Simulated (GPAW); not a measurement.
# Calculated records

```
! title: Ta2NS2 MXene monolayer: simulated STM images
! method: GPAW, PAW setups; slab in vacuum (and 1 further level or step)
! program: GPAW 26.7.0
! settings of one run: mode pw, cutoff 500 eV, PBE, k mesh (12, 12), fermi-dirac smearing, smearing width 0.05 eV, nbands 160, dipole on, probe 6.8 Å, height 3 Å, vac 9 Å, STM (-1.5, 2) V
! cost: 3 runs, 37 min in all on 1 thread of Arm Neoverse V1, shared host (the runs of this entry)
! notes: The cell holds an odd number of electrons, so without spin polarisation it must come out metallic and without a moment, whatever its true state. The layer’s cell and atoms come from the relaxation; spin-orbit coupling and temperature are left out.
! work function, upper and lower face: 5.074 and 5.061 eV
! dipole along the normal: -6.9e-4 e Å
! corrugation at -1.5 V: 0.379 Å
! corrugation at 2 V: 0.210 Å
CELL_PARAMETERS angstrom
3.29589 0.00000 0.00000
-1.64795 2.85433 0.00000
0.00000 0.00000 23.48040
ATOMIC_POSITIONS crystal
S 0.33333 0.66667 0.38330
Ta 0.66667 0.33333 0.45122
N 0.00000 0.00000 0.50000
Ta 0.33333 0.66667 0.54877
S 0.66667 0.33333 0.61670
```

[Logs are printed without paths, hosts, clocks, repeated set-up lines and the standing remarks that a program may print on its own settings, such as how far it seeks lower states.]

[Hosts, paths, dates, database ids (printed as entryN), source tags and the programs' standing remarks are cut or masked in the printed files.]
